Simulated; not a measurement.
**The perfect SiC wire along [100], 6 atoms a period, H-terminated**

Wanted: the relaxed geometry and the bands of the SiC wire along [100], 6 atoms a period, H-terminated.

Main program and level: unnamed code; DFT PBE, plane waves, PAW; relaxation of a wire's period, in the first sound run; inputs show where later runs differ.

Report form: the programs' logs are mostly left out.

### Step 1. Set-up

The cell holds 16 atoms: 3 Si, 10 H and 3 C. Its edges and angles: a = 11.580 Å, b = 11.580 Å, c = 4.380 Å, α = 90.0°, β = 90.0°, γ = 90.0°. Vacuum lies along a and b. The structure's axis is c.

### Step 2. Relaxing the period

Band widths follow the bond lengths, so the wire is relaxed first. The atoms and the third cell vector are free; the box across stays fixed as vacuum. A Fermi-Dirac smearing is set since the result may be a metal. The pressure printed is a third of the stress's trace over the whole box, vacuum included; only the stress along the axis is relaxed.

Contents of input.yaml:

```yaml
crystal:
  lattice:
    - [11.58, 0.0, 0.0]
    - [0.0, 11.58, 0.0]
    - [0.0, 0.0, 4.38]
  atoms:
    - { symbol: Si, position: [0.444009698, 0.444009698, 0.0] }
    - { symbol: H, position: [0.594409724, 0.594409724, 0.102367054] }
    - { symbol: H, position: [0.37071912, 0.37071912, 0.193768241] }
    - { symbol: C, position: [0.538569283, 0.538569283, 0.25] }
    - { symbol: H, position: [0.37071912, 0.706419447, 0.306231759] }
    - { symbol: H, position: [0.706419447, 0.37071912, 0.306231759] }
    - { symbol: Si, position: [0.444009698, 0.633128869, 0.5] }
    - { symbol: Si, position: [0.633128869, 0.444009698, 0.5] }
    - { symbol: H, position: [0.293609672, 0.482728843, 0.602367054] }
    - { symbol: H, position: [0.482728843, 0.293609672, 0.602367054] }
    - { symbol: H, position: [0.517300276, 0.706419447, 0.693768241] }
    - { symbol: H, position: [0.706419447, 0.517300276, 0.693768241] }
    - { symbol: C, position: [0.349450112, 0.538569283, 0.75] }
    - { symbol: C, position: [0.538569283, 0.349450112, 0.75] }
    - { symbol: H, position: [0.293609672, 0.594409724, 0.897632946] }
    - { symbol: H, position: [0.594409724, 0.293609672, 0.897632946] }
kpoints:
  mp_grid: { grid: [1, 1, 19] }
scf:
  occupations: { method: fermi_dirac, width: 0.05 }
hamiltonian:
  xc: pbe
relax:
  cell: { fix: [a, b, alpha, beta, gamma] }
  max_steps: 60
```

Run with:

```
dft run input.yaml --threads 4 --pin off --max-ram 16384MiB --backend cpu --events-out ev --progress --plain --runs-dir out
```

Wall time 45 s (4 threads of Arm Neoverse V2, shared host); peak memory 0.91 GiB.

The steps of the relaxation:

```
step  energy less that of the first step (eV)  largest force component (eV/Å)  pressure (GPa)  volume (Å³)
   1                                   0.0000                          0.7316            0.04       587.34
   2                                  -0.1283                          0.4234            0.00       599.86
   3                                  -0.1542                          0.1319            0.00       610.08
   4                                  -0.1499                          0.3901            0.06       620.75
   5                                  -0.1610                          0.0366            0.01       615.63
   6                                  -0.1617                          0.0196           -0.01       621.79
   7                                  -0.1615                          0.0074           -0.01       622.60
  8*                                  -0.1834                          0.0078            0.02       622.60
   9                                  -0.1825                          0.0178            0.01       628.52
  10                                  -0.1824                          0.0141            0.00       628.87
  11                                  -0.1825                          0.0025            0.00       628.73
 12*                                  -0.1850                          0.0024            0.00       628.73
```

Relaxation steps marked * repeat the geometry before them on a plane-wave basis chosen anew for their cell, so energy and pressure can jump there. Relaxation step 4 was tried and not accepted.

The run keeps the 2 symmetry operations that it works with, so distortions that break them were not tested.

```
cell as run  before  after  change
      c (Å)   4.380  4.689  +7.0 %
```

The atoms that moved most (Å, along periodic axes as changes of fractional coordinates times the final cell, across vacuum about the mean position):

```
atom      dx      dy      dz  length
 H11   0.030   0.035  -0.185   0.190
 H12   0.035   0.030  -0.185   0.190
  H2  -0.059  -0.059   0.156   0.177
  H3  -0.048  -0.048  -0.162   0.176
  H9   0.016   0.035   0.161   0.165
 H10   0.035   0.016   0.161   0.165
 H15   0.094   0.063  -0.049   0.123
 H16   0.063   0.094  -0.049   0.123
```

Final coordinates:

```cif
data_structure
_symmetry_space_group_name_H-M 'P 1'
_symmetry_Int_Tables_number 1
_cell_length_a 11.5800
_cell_length_b 11.5800
_cell_length_c 4.6886
_cell_angle_alpha 90.000
_cell_angle_beta 90.000
_cell_angle_gamma 90.000
_cell_volume 628.73
loop_
_atom_site_label
_atom_site_type_symbol
_atom_site_fract_x
_atom_site_fract_y
_atom_site_fract_z
_atom_site_occupancy
Si1 Si 0.44525 0.44525 0.99401 1
H2 H 0.58929 0.58929 0.13562 1
H3 H 0.36654 0.36654 0.15912 1
C4 C 0.53202 0.53202 0.26047 1
H5 H 0.36302 0.70349 0.31840 1
H6 H 0.70349 0.36302 0.31840 1
Si7 Si 0.44138 0.62915 0.49488 1
Si8 Si 0.62915 0.44138 0.49488 1
H9 H 0.29502 0.48575 0.63660 1
H10 H 0.48575 0.29502 0.63660 1
H11 H 0.51986 0.70948 0.65440 1
H12 H 0.70948 0.51986 0.65440 1
C13 C 0.35495 0.54136 0.75704 1
C14 C 0.54136 0.35495 0.75704 1
H15 H 0.30170 0.59982 0.88715 1
H16 H 0.59982 0.30170 0.88715 1
```

Numbers from this step:

- cell length along the wire: 4.689 Å

The cell's length comes to 4.689 Å with spin left out.

### Step 3. Bands of the perfect wire

This step: DFT PBE, plane waves, PAW; channels and complex bands of a perfect wire.

At the relaxed period the Bloch states of the perfect wire are found at each energy: those that move forward count the open channels, and those that decay describe how a disturbance dies away inside the wire itself. An energy step of 0.035 eV is under the 0.039 eV that the program asks for its thermal average at 300 K.

Contents of input.yaml:

```yaml
crystal:
  lattice:
    - [11.58, 0.0, 0.0]
    - [0.0, 11.58, 0.0]
    - [0.0, 0.0, 4.688627929]
  atoms:
    - { symbol: Si, position: [0.445245954, 0.445245954, 0.994005888] }
    - { symbol: H, position: [0.58929235, 0.58929235, 0.135618358] }
    - { symbol: H, position: [0.366535152, 0.366535152, 0.159116039] }
    - { symbol: C, position: [0.532023949, 0.532023949, 0.260470849] }
    - { symbol: H, position: [0.363024068, 0.703491622, 0.318403933] }
    - { symbol: H, position: [0.703491622, 0.363024068, 0.318403933] }
    - { symbol: Si, position: [0.441382864, 0.629153842, 0.494877126] }
    - { symbol: Si, position: [0.629153842, 0.441382864, 0.494877126] }
    - { symbol: H, position: [0.295016696, 0.485746816, 0.636600237] }
    - { symbol: H, position: [0.485746816, 0.295016696, 0.636600237] }
    - { symbol: H, position: [0.519859671, 0.709479843, 0.654396935] }
    - { symbol: H, position: [0.709479843, 0.519859671, 0.654396935] }
    - { symbol: C, position: [0.35494697, 0.541362102, 0.757036546] }
    - { symbol: C, position: [0.541362102, 0.35494697, 0.757036546] }
    - { symbol: H, position: [0.301698019, 0.599822072, 0.887147303] }
    - { symbol: H, position: [0.599822072, 0.301698019, 0.887147303] }
kpoints:
  mp_grid: { grid: [1, 1, 18] }
  band_path: { path: ["Γ", Z], npoints: 50 }
scf:
  occupations: { method: fermi_dirac, width: 0.05 }
hamiltonian:
  xc: pbe
output:
  transmission:
    e_range: [-2, 2]
    de: 0.035
    kmesh: [1, 1]
    reduced_basis: true
    leads: [[0, 0]]
  dos: { e_range: [-5, 4] }
  write_potential: true
  write_density: true
  volumetric_format: npy
  elf: true
```

The job ended after 6 min (4 threads; peak memory 1.7 GiB).

Numbers from this step:

```
channels at the energy nearest the Fermi level, one spin        : 0
slowest decay in the lead at the energy nearest the Fermi level : 0.5137 Å⁻¹
band gap                                                        : 5.408 eV
```

The open channels of the lead, one spin stays at 0 for energy from -2 to 1.99 eV.

The slowest values at each energy, most degenerate partners merged, listed up to 1.5 1/Å. The Im kz of the slowest decaying states by energy, zero at the Fermi level:

```
energy (eV)  decay 1 (Å⁻¹)  decay 2 (Å⁻¹)  decay 3 (Å⁻¹)  decay 4 (Å⁻¹)
     -2.000          0.489          0.530          0.544          0.554
     -1.790          0.499          0.517          0.533          0.569
     -1.615          0.497          0.535          0.542          0.578
     -1.405          0.506          0.536          0.556          0.588
     -1.195          0.519          0.536          0.559          0.598
     -0.985          0.535          0.545          0.611          0.658
     -0.810          0.533          0.548          0.622          0.710
     -0.600          0.530          0.550          0.612          0.794
     -0.390          0.525          0.551          0.604          0.790
     -0.215          0.521          0.549          0.597          0.785
     -0.005          0.514          0.547          0.589          0.778
      0.205          0.506          0.542          0.580          0.770
      0.415          0.496          0.536          0.570          0.761
      0.590          0.487          0.530          0.561          0.753
      0.800          0.475          0.521          0.550          0.744
      1.010          0.462          0.511          0.517          0.557
      1.185          0.449          0.491          0.501          0.561
      1.395          0.432          0.461          0.488          0.566
      1.605          0.413          0.428          0.472          0.586
      1.815          0.391          0.391          0.455          0.561
```

Electronic bands along the path, in eV, zero at the Fermi level:

```
  point  band 14  band 15  band 16  band 17  band 18  band 19  band 20  band 21
      Γ    -3.83    -3.11    -2.96    -2.71     2.69     3.05     3.22     3.40
halfway    -3.72    -3.22    -3.01    -2.93     3.15     3.18     3.49     3.71
      Z    -3.45    -3.35    -3.21    -3.05     3.37     3.81     4.04     4.36
```

Electrostatic potential energy in the ca plane at fractional y = 0.355, with atoms of H and C within 0.2 Å of it. With pseudopotentials it is smooth inside the atoms' cores, unlike the true potential.

Values in eV, 24 rows by 14 columns, each cell a mean:
```
  2   2   2   2   2   2   2   2   2   2   2   2   2   2
  2   2   2   2   2   2   2   2   2   2   2   2   2   2
  2   2   2   2   2   2   2   2   2   2   2   2   2   2
  2   2   2   2   2   2   2   2   2   2   2   2   2   2
  2   2   2   2   2   2   2   2   2   2   2   2   2   2
  2   2   1   0  -2  -1   1   1   1   1   1   1   2   2
  2   1   0  -8 -21 -16  -3  -1  -1   0   1   1   1   1
  1   1   0  -6 -17 -15  -6  -5  -4  -2   0   0   1   1
  1   1   1   0  -2  -5  -8  -9  -6  -4  -2  -2  -1  -1
  0   1   1   0  -2  -4  -7  -7  -7 -11 -17 -16  -9  -3
 -1   0   0   0  -1  -2  -2  -3  -9 -23 -25 -25 -21  -5
 -3  -2  -1   0   0   0   0  -1  -7 -20 -25 -25 -18  -5
 -7  -5  -2   0   0   1   1   0  -2  -4  -8  -7  -6  -6
 -7  -5  -3  -1   1   1   1   1   0   0  -1  -2  -4  -6
 -4 -11 -20 -11  -1   1   1   1   1   1   0  -1  -2  -3
 -1 -10 -19 -10  -1   1   1   1   1   1   1   0   0   0
  1   0  -1   0   1   1   2   1   1   1   1   1   1   1
  2   2   2   2   2   2   2   1   1   1   1   1   2   2
  2   2   2   2   2   2   2   2   1   1   2   2   2   2
  2   2   2   2   2   2   2   2   2   2   2   2   2   2
  2   2   2   2   2   2   2   2   2   2   2   2   2   2
  2   2   2   2   2   2   2   2   2   2   2   2   2   2
  2   2   2   2   2   2   2   2   2   2   2   2   2   2
  2   2   2   2   2   2   2   2   2   2   2   2   2   2
```
Columns run along c (4.7 Å; values clipped at the 3rd and 97th percentile), rows up along a (11.6 Å). Atoms in or near the plane, at fractional coordinates: H at (0.16, 0.37), H at (0.32, 0.70), C at (0.76, 0.54).

ELF in the ca plane at fractional y = 0.355, with atoms of H and C within 0.2 Å of it. It is the smooth field of the valence electrons, not physical close to the nuclei.

Ten even steps from '0' (0.00 × 1e-1) to '9' (10.00 × 1e-1), each cell a mean:
```
00000000000000
00000000000000
00122100000000
01576520000000
04899973000000
06999996200000
05999997300000
02799996321121
20279874555566
40013336887787
41000136762367
52000015764577
43331004677776
68986101333444
99999500000125
99999710000016
89999400000004
58995100000001
03441000000000
00000000000000
00000000000000
00000000000000
00000000000000
00000000000000
```
Columns run along c (4.7 Å), rows up along a (11.6 Å). Atoms in or near the plane, at fractional coordinates: H at (0.16, 0.37), H at (0.32, 0.70), C at (0.76, 0.54).

Valence density in the ca plane at fractional y = 0.355, with atoms of H and C within 0.2 Å of it. It is the smooth field of the valence electrons, not physical close to the nuclei.

Ten steps, logarithmic in the rise over the least value, from '0' (0.0 e/Å³) to '9' (1.8 e/Å³), each cell a mean:
```
00000000000000
00000000000000
00000000000000
00000000000000
00112211000000
01245543110000
12468864321100
22468875443322
32356666666654
43234456788886
53222346899997
54322235799987
55432224677776
66653212345555
68875311122345
57874210001124
34442100000112
11111000000000
00000000000000
00000000000000
00000000000000
00000000000000
00000000000000
00000000000000
```
Columns run along c (4.7 Å), rows up along a (11.6 Å). Atoms in or near the plane, at fractional coordinates: H at (0.16, 0.37), H at (0.32, 0.70), C at (0.76, 0.54).

By hand: a barrier of this wire, of length L, would pass T ∝ exp(−2κL) at this energy; with κ = 0.514 Å⁻¹ one decade takes ln 10 / (2κ) = 2.24 Å.

At the computed energy nearest the Fermi level there are 0 channels a spin; the gap is 5.41 eV.

### Step 4. Levels at the same atoms, level LDA, cutoff 420 eV

This step: DFT LDA, plane waves, PAW; bands of a perfect wire at the PBE geometry.

The atoms stay at the PBE geometry and the functional changes. At fixed atoms LDA and the gradient-corrected functionals usually give like bands; this run checks that. Against the first PBE run of this kind, the mesh along the wire has 13 points against 18.

Changes to input.yaml since step 3:

```diff
@@ -23,3 +23,3 @@
 kpoints:
-  mp_grid: { grid: [1, 1, 18] }
+  mp_grid: { grid: [1, 1, 13] }
   band_path: { path: ["Γ", Z], npoints: 50 }
@@ -28,14 +28,2 @@
 hamiltonian:
-  xc: pbe
-output:
-  transmission:
-    e_range: [-2, 2]
-    de: 0.035
-    kmesh: [1, 1]
-    reduced_basis: true
-    leads: [[0, 0]]
-  dos: { e_range: [-5, 4] }
-  write_potential: true
-  write_density: true
-  volumetric_format: npy
-  elf: true
+  xc: lda
```

It took 19 s on 4 threads; peak memory 1.1 GiB.

Numbers from this step:

```
band gap : 5.316 eV
```

Electronic bands along the path, in eV, zero at the Fermi level:

```
  point  band 14  band 15  band 16  band 17  band 18  band 19  band 20  band 21
      Γ    -3.77    -3.07    -2.88    -2.67     2.65     2.92     3.16     3.35
halfway    -3.68    -3.16    -2.98    -2.90     3.04     3.11     3.39     3.68
      Z    -3.43    -3.31    -3.19    -3.00     3.23     3.65     3.88     4.30
```

The gap is 5.32 eV, against 5.41 eV under PBE at the relaxed period.

### Step 5. Another level of theory, level PBEsol, cutoff 420 eV

This step: DFT PBEsol, plane waves, PAW; bands of a perfect wire at the PBE geometry.

Changes to input.yaml since step 4:

```diff
@@ -28,2 +28,2 @@
 hamiltonian:
-  xc: lda
+  xc: pbesol
```

Run time: 19 s. Hardware: 4 threads; peak memory 1.1 GiB.

The gap is 5.36 eV, against 5.41 eV under PBE at the relaxed period.

### Step 6. Levels at the same atoms, level r2SCAN, cutoff 500 eV

This step: DFT r2SCAN, plane waves, PAW; bands of a perfect wire at the PBE geometry.

The atoms stay at the PBE geometry and the functional changes. r2SCAN also reads the kinetic-energy density; it often gives larger moments and wider gaps than PBE, at a higher cost. Against the first PBE run of this kind, the cutoff is 500 eV against 420 and the mesh along the wire has 13 points against 18.

Changes to input.yaml since step 5:

```diff
@@ -28,2 +28,2 @@
 hamiltonian:
-  xc: pbesol
+  xc: r2scan
```

Run time: 41 s. Hardware: 4 threads; peak memory 2.1 GiB.

The gap is 6.08 eV, against 5.41 eV under PBE at the relaxed period.

### Step 7. Comparing the runs

Times are for 4 threads of Arm Neoverse V2, shared host. The series side by side:

```
no.   level  band gap (eV)  time  memory (GiB)
  1     LDA          5.316  19 s           1.1
  2  PBEsol          5.361  19 s           1.1
  3  r2SCAN          6.080  41 s           2.1
```

### Step 8. Strain along the wire, period over the relaxed period 0.97

This step: DFT PBE, plane waves, PAW; relaxation at a fixed period.

The period is set to 0.97 times the relaxed one and the atoms relax within it: strain changes bond lengths and angles, which shifts the bands against each other. Against the first PBE run of this kind, the mesh along the wire has 14 points against 18.

The cell differs from the one that the last finished run ended in (c 4.689 → 4.548 Å).

Changes to input.yaml since step 6:

```diff
@@ -4,3 +4,3 @@
     - [0.0, 11.58, 0.0]
-    - [0.0, 0.0, 4.688627929]
+    - [0.0, 0.0, 4.5479690911]
   atoms:
@@ -23,3 +23,3 @@
 kpoints:
-  mp_grid: { grid: [1, 1, 13] }
+  mp_grid: { grid: [1, 1, 14] }
   band_path: { path: ["Γ", Z], npoints: 50 }
@@ -28,2 +28,7 @@
 hamiltonian:
-  xc: r2scan
+  xc: pbe
+relax:
+  max_steps: 40
+  f_tol: 0.02
+output:
+  stress: true
```

Wall time 26 s (4 threads); peak memory 1.1 GiB; 99 s of CPU time.

Step by step:

```
step  energy less that of the first step (eV)  largest force component (eV/Å)
   1                                   0.0000                          0.2860
   2                                  -0.0486                          0.1425
   3                                  -0.0578                          0.0380
   4                                  -0.0582                          0.0179
```

The run keeps the 2 symmetry operations that it works with, so distortions that break them were not tested.

The atoms that moved most (Å):

```
atom      dx      dy      dz  length
 H11  -0.011   0.006   0.070   0.071
 H12   0.006  -0.011   0.070   0.071
  H6   0.039   0.039  -0.033   0.064
  H5   0.039   0.039  -0.033   0.064
  H3   0.000   0.000   0.059   0.059
 H10   0.001  -0.006  -0.058   0.058
  H9  -0.006   0.001  -0.058   0.058
 H16  -0.034  -0.036   0.020   0.054
```

Final coordinates:

```xyz
16
Lattice="11.5800 0.0000 0.0000 0.0000 11.5800 0.0000 0.0000 0.0000 4.5480" Properties=species:S:1:pos:R:3
Si    5.1428    5.1428    4.5276
H     6.8269    6.8269    0.5637
H     4.2445    4.2445    0.7831
C     6.1776    6.1776    1.1783
H     4.2427    8.1852    1.4151
H     8.1852    4.2427    1.4151
Si    5.1187    7.3072    2.2578
Si    7.3072    5.1187    2.2578
H     3.4100    5.6263    2.8374
H     5.6263    3.4100    2.8374
H     6.0085    8.2218    3.0460
H     8.2218    6.0085    3.0460
C     4.0873    6.2594    3.4329
C     6.2594    4.0873    3.4329
H     3.4572    6.9121    4.0551
H     6.9121    3.4572    4.0551
```

Numbers from this step:

```
band gap : 5.412 eV
```

The electronic bands at the labelled points (eV, zero at the Fermi level):

```
  point  band 14  band 15  band 16  band 17  band 18  band 19  band 20  band 21
      Γ    -3.83    -3.08    -2.93    -2.72     2.69     3.05     3.20     3.43
halfway    -3.70    -3.18    -3.01    -2.94     3.17     3.22     3.47     3.75
      Z    -3.45    -3.39    -3.13    -3.02     3.39     3.86     4.07     4.43
```

The gap is 5.41 eV, against 5.41 eV under PBE at the relaxed period.

(Part 1 of 2 ends here.)

[Logs are printed without paths, hosts, clocks, repeated set-up lines and the standing remarks that a program may print on its own settings, such as how far it seeks lower states.]

[Hosts, paths, dates, database ids (printed as entryN), source tags and the programs' standing remarks are cut or masked in the printed files.]
